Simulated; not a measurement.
# A GaN/AlN heterostructure: alignment and tunnelling, part 5 of 5

Aim: the band alignment of GaN/AlN and what a thin layer of the second crystal passes. The lead is GaN zinc blende(001) and the layer set into it AlN zinc blende(001), on a common net of side 3.217 Å (+0.0 % and +3.4 % against typed lattice constants near PBE's). Layer spacings come from each crystal relaxed along the normal on that net, and the joins take bond lengths estimated from both crystals. The first steps treat the bulk crystals alone. A measured valence offset exists (0.60 eV, GaN higher) and is compared at the end.

PBE DFT, plane waves, PAW files (the session's first sound run).

So far. Step 14 (T(E) with relaxed joins, stack GaN 16 / AlN 10, barrier …): At the listed wavevectors the lead's channels close after +0.06 eV and open again at +1.62 eV (grid energies). At +1.82 eV, 0.2 eV over the upper of these grid energies, the mean transmission is 0.013, and at -0.14 eV it is 0.13. In the worse lead the potential repeats within 0.4 meV, which the program lets pass. Step 15 (Band offsets on the relaxed joins): The valence offset is -0.50 eV.

### Step 16. The same cell, other settings

This step: PBE DFT, plane waves, PAW files; ballistic transmission by layer matching, the first crystal as both leads; changed: scf.occupations.method = "methfessel_paxton", scf.occupations.width = 0.3.

System of this step: GaN (16) / AlN (2). The cell holds 18 atoms: 8 Ga, 9 N and 1 Al. Cell: a = 3.217 Å, b = 3.217 Å, c = 20.435 Å, α = 85.5°, β = 85.5°, γ = 90.0°. Regions: 0: GaN, 16 atoms (8 Ga and 8 N); 1: AlN, 2 atoms (1 Al and 1 N). The structure's axis is c.

This run repeats an earlier one, its twin (the barrier run, GaN 16 / AlN 2), with two settings changed (scf.occupations.method, scf.occupations.width; files written aside). It is meant to test how much rests on the smearing. Where the input is shown as a difference, that is against the step before, not the twin.

Contents of input.yaml:

```yaml
crystal:
  lattice:
    - [3.217, 0.0, 0.0]
    - [0.0, 3.217, 0.0]
    - [1.6085, 1.6085, 20.3078702485]
  atoms:
    - { symbol: Ga, position: [0.0, 0.0, 0.0] }
    - { symbol: "N", position: [0.4720096876, -0.0279903124, 0.0559806247] }
    - { symbol: Ga, position: [0.4440193753, 0.4440193753, 0.1119612494] }
    - { symbol: "N", position: [-0.0839709371, 0.4160290629, 0.1679418741] }
    - { symbol: Ga, position: [-0.1119612494, -0.1119612494, 0.2239224989] }
    - { symbol: "N", position: [0.3600484382, -0.1399515618, 0.2799031236] }
    - { symbol: Ga, position: [0.3320581259, 0.3320581259, 0.3358837483] }
    - { symbol: "N", position: [-0.1959321865, 0.3040678135, 0.391864373] }
    - { symbol: Ga, position: [-0.2239224989, -0.2239224989, 0.4478449977] }
    - { symbol: "N", position: [0.2480871888, -0.2519128112, 0.5038256224] }
    - { symbol: Ga, position: [0.2200968764, 0.2200968764, 0.5598062471] }
    - { symbol: "N", position: [-0.3078934359, 0.1921065641, 0.6157868719] }
    - { symbol: Ga, position: [-0.3358837483, -0.3358837483, 0.6717674966] }
    - { symbol: "N", position: [0.1361259394, -0.3638740606, 0.7277481213] }
    - { symbol: Ga, position: [0.108135627, 0.108135627, 0.783728746] }
    - { symbol: "N", position: [-0.4198546854, 0.0801453146, 0.8397093707] }
    - { symbol: Al, position: [-0.4466758072, -0.4466758072, 0.8933516144] }
    - { symbol: "N", position: [0.0272577678, -0.4727422322, 0.9454844645] }
kpoints:
  mp_grid: { grid: [8, 8, 1] }
scf:
  occupations: { method: methfessel_paxton, width: 0.3 }
  max_iter: 120
hamiltonian:
  xc: pbe
output:
  eigenvalues: true
  transmission:
    leads: [[7, 9]]
    kpoints: [[0.0, 0.0]]
    e_range: [-1.5, 3.5]
    de: 0.06
  write_potential: true
  write_density: true
  volumetric_format: npy
```

Command:

```console
dft run input.yaml --threads 4 --pin off --max-ram 16384MiB --backend cpu --events-out ev --progress --plain --runs-dir out
```

Numbers of over 12 decimals in the logs are rounded to 6 here.

What it wrote:

```text
[...]
Crystal: 18 atoms, lattice volume = 210.168 Å³
Basis set: ecut = 420 eV, 4079 PW (Γ)
Bands: 94, of which v1, the nominal top of the filled ones, is band 76 counted from 1 (75 counted from 0)
Symmetry: 1 space group operations
k-points: 34 of 64 (time reversal used)
[...]
SCF iter   1: F=—  HF=-34267.420930 eV  |F-HF|=—  |Δ(HF+E_count)|=         —  Δρ=8.22e-4  dr2=4.20e-3  ethr=1.77e-3  ⟨swp⟩=6.3  Hψ=11561  notcnv=0
[...]
SCF iter   7: F=-34267.422250 eV  HF=-34267.422250 eV  |F-HF|=1.89e-8  |Δ(HF+E_count)|=   1.57e-8  S|Δr|=    0.00e0  Δρ=2.69e-6  dr2=3.05e-8  ethr=6.58e-11  ⟨swp⟩=8.2  Hψ=11830  notcnv=0
SCF 1 converged in 7 iterations: F = -34267.422250 eV  dr2 = 3.05e-8
[...]
transmission: 3 of 26 steps passed
transmission: 7 of 26 steps passed
[...]
transmission: 26 of 26 steps passed
SCF converged after 7 iterations
Stability not checked: this state was not tested for a lower state beside it, because cold or Methfessel-Paxton smearing, or corrected tetrahedra, fill the levels in a way that the test cannot read (fill_not_monotonic; see scf.lower_state_search)
Free energy (F): -34267.422250 eV
[...]
Internal energy: -34267.422276 eV  (E = F + TS)
E sigma→0 (E₀):  -34267.422257 eV
Entropy (-TS):   0.000026 eV (0.001 meV/atom)
Fermi energy:    9.883609 eV
Step filling:    the computed levels leave a gap of 1.7117 eV = 5.7 smearing widths at the electron count; against every level under it full and every level over it empty, smearing changes F+E_penalty+E_count by +1.45e-3 meV and its σ→0 estimate by -4.93e-3 meV
[...]
--- Band table (eV; the first three rows and the last of 34) ---
  k-point 0: bands = [... 72 lower, 8.6759, 8.9638, 8.9817, 8.9835, 10.6952, 11.9032, 12.0810, 12.3352, ... 14 higher]
  k-point 1: bands = [... 72 lower, 8.6693, 8.7264, 8.7941, 8.9407, 11.5837, 12.2240, 12.4536, 12.8546, ... 14 higher]
  k-point 2: bands = [... 72 lower, 8.4339, 8.5010, 8.6093, 8.7925, 12.8106, 12.8992, 13.0973, 13.6804, ... 14 higher]
  k-point 33: bands = [... 72 lower, 6.3528, 6.3615, 6.4573, 6.4644, 12.2572, 12.4713, 12.6610, 13.2269, ... 14 higher]
--- Transmission ---
  basis      : 89 plane waves across, 26 finite elements along
  points     : 1, as listed
[...]
channels       : 0.000000e0 a spin
[...]
slowest decay  : 0.1192 /Å at (0.0000, 0.0000)
  junction   : crystal 0 to crystal 0, 9.15 to 27.19 Å
    transmission   : 0.000000e0 a spin
[...]
```

Run time: 24 s. Hardware: 4 threads of Arm Neoverse V1, shared host; peak memory 1 GiB.

Residual by cycle:

cycle, log10 residual and a bar from the least value:
```
        1       -2.4 ##############################
        2       -2.8 ############################
        3       -3.6 #######################
        4       -4.3 ###################
        5       -5.4 ############
        6       -6.1 ########
        7       -7.5
```

The run finished with changed settings (scf.occupations.method = "methfessel_paxton" and scf.occupations.width = 0.3); it serves as a test.

Side by side:

```csv
quantity,this run,sound run,difference
free energy (eV),-34267.42,-34267.42,1.5e-6
Fermi energy (eV),9.8836,8.9835,0.900
```

### Step 17. A check of the settings

This step: PBE DFT, plane waves, PAW files; ballistic transmission by layer matching, the first crystal as both leads; changed: accuracy = "low".

This run repeats an earlier one, its twin (the barrier run, GaN 16 / AlN 2), with one setting changed (accuracy; files written aside). It is meant to test how the run responds. Where the input is shown as a difference, that is against the step before, not the twin.

Edit input.yaml of step 16 so:

```diff
@@ -27,3 +27,3 @@
 scf:
-  occupations: { method: methfessel_paxton, width: 0.3 }
+  occupations: { method: fixed }
   max_iter: 120
@@ -41 +41,2 @@
   volumetric_format: npy
+accuracy: low
```

What it wrote:

```text
[...]
Crystal: 18 atoms, lattice volume = 210.168 Å³
Basis set: ecut = 420 eV, 4079 PW (Γ)
Bands: 94, of which v1, the nominal top of the filled ones, is band 76 counted from 1 (75 counted from 0)
Symmetry: 1 space group operations
k-points: 34 of 64 (time reversal used)
[...]
SCF iter   1: F=—  HF=-34267.420965 eV  |F-HF|=—  |Δ(HF+E_count)|=         —  Δρ=8.11e-4  dr2=4.01e-3  ethr=1.77e-3  ⟨swp⟩=4.9  Hψ=9997  notcnv=0  defer=523
[...]
SCF iter   7: F=-34267.422252 eV  HF=-34267.422252 eV  |F-HF|=6.62e-9  |Δ(HF+E_count)|=   2.25e-7  Δρ=3.70e-6  dr2=2.63e-8  ethr=6.58e-11  ⟨swp⟩=11.5  Hψ=12869  notcnv=0
SCF 1 converged in 7 iterations: F = -34267.422252 eV  dr2 = 2.63e-8
[...]
transmission: 3 of 26 steps passed
transmission: 7 of 26 steps passed
[...]
transmission: 26 of 26 steps passed
SCF converged after 7 iterations
Free energy (F): -34267.422252 eV
[...]
Internal energy: -34267.422252 eV  (E = F + TS)
E sigma→0 (E₀):  -34267.422252 eV
Fermi energy:    8.983503 eV
[...]
--- Band table (eV; the first three rows and the last of 34) ---
  k-point 0: bands = [... 72 lower, 8.6759, 8.9639, 8.9818, 8.9835, 10.6952, 11.9032, 12.0810, 12.3352, ... 14 higher]
  k-point 1: bands = [... 72 lower, 8.6693, 8.7264, 8.7942, 8.9407, 11.5837, 12.2240, 12.4536, 12.8546, ... 14 higher]
  k-point 2: bands = [... 72 lower, 8.4339, 8.5010, 8.6092, 8.7926, 12.8107, 12.8992, 13.0973, 13.6804, ... 14 higher]
  k-point 33: bands = [... 72 lower, 6.3528, 6.3614, 6.4573, 6.4644, 12.2572, 12.4713, 12.6611, 13.2269, ... 14 higher]
--- Transmission ---
  basis      : 89 plane waves across, 26 finite elements along
  points     : 1, as listed
[...]
channels       : 0.000000e0 a spin
[...]
slowest decay  : 0.1198 /Å at (0.0000, 0.0000)
  junction   : crystal 0 to crystal 0, 9.15 to 27.19 Å
    transmission   : 0.000000e0 a spin
[...]
```

It took 23 s on 4 threads; peak memory 1 GiB; 92 s of CPU time.

This number moved little. The energy agrees with the twin's within 2e-6 eV and the result to the printed digits, after as many cycles: the change makes no difference here.

### Step 18. Results

```yaml
valence_band_offset_barrier_less_lead: -0.723 eV
conduction_band_offset_barrier_less_lead: 0.703 eV
valence_band_offset_relaxed_joins: -0.504 eV
conduction_band_offset_relaxed_joins: 0.922 eV
```

**Reading.** On joins as laid the valence offset is -0.72 eV and the conduction offset +0.70 eV. The second crystal's gap straddles the lead's (type I), so it is a barrier for electrons and for holes. Relaxing the joins moves the cell's gap from 1.89 to 1.90 eV. The offsets join the lowest edges, whatever their valley, so carriers of one wavevector can meet a higher barrier. On relaxed joins the offsets are -0.50 and +0.92 eV, of the same type. Experiment puts the valence edge of GaN 0.60 ± 0.24 eV above that of AlN (photoemission on the polar wurtzite face, quoted from earlier work; Band offsets of non-polar A-plane GaN/AlN and AlN/GaN heterostructures measured by X-ray photoemission spectroscopy, 2014). This run gives +0.50 eV, within 0.1 eV of it. Strain and layer thickness needn't match the sample's. A semilocal functional narrows gaps, and that error enters the offsets. The transmission is the mean over the listed wavevectors alone, without spin-orbit coupling.

[Logs are printed without paths, hosts, clocks, repeated set-up lines and the standing remarks that a program may print on its own settings, such as how far it seeks lower states.]

[Hosts, paths, dates, database ids (printed as entryN), source tags and the programs' standing remarks are cut or masked in the printed files.]
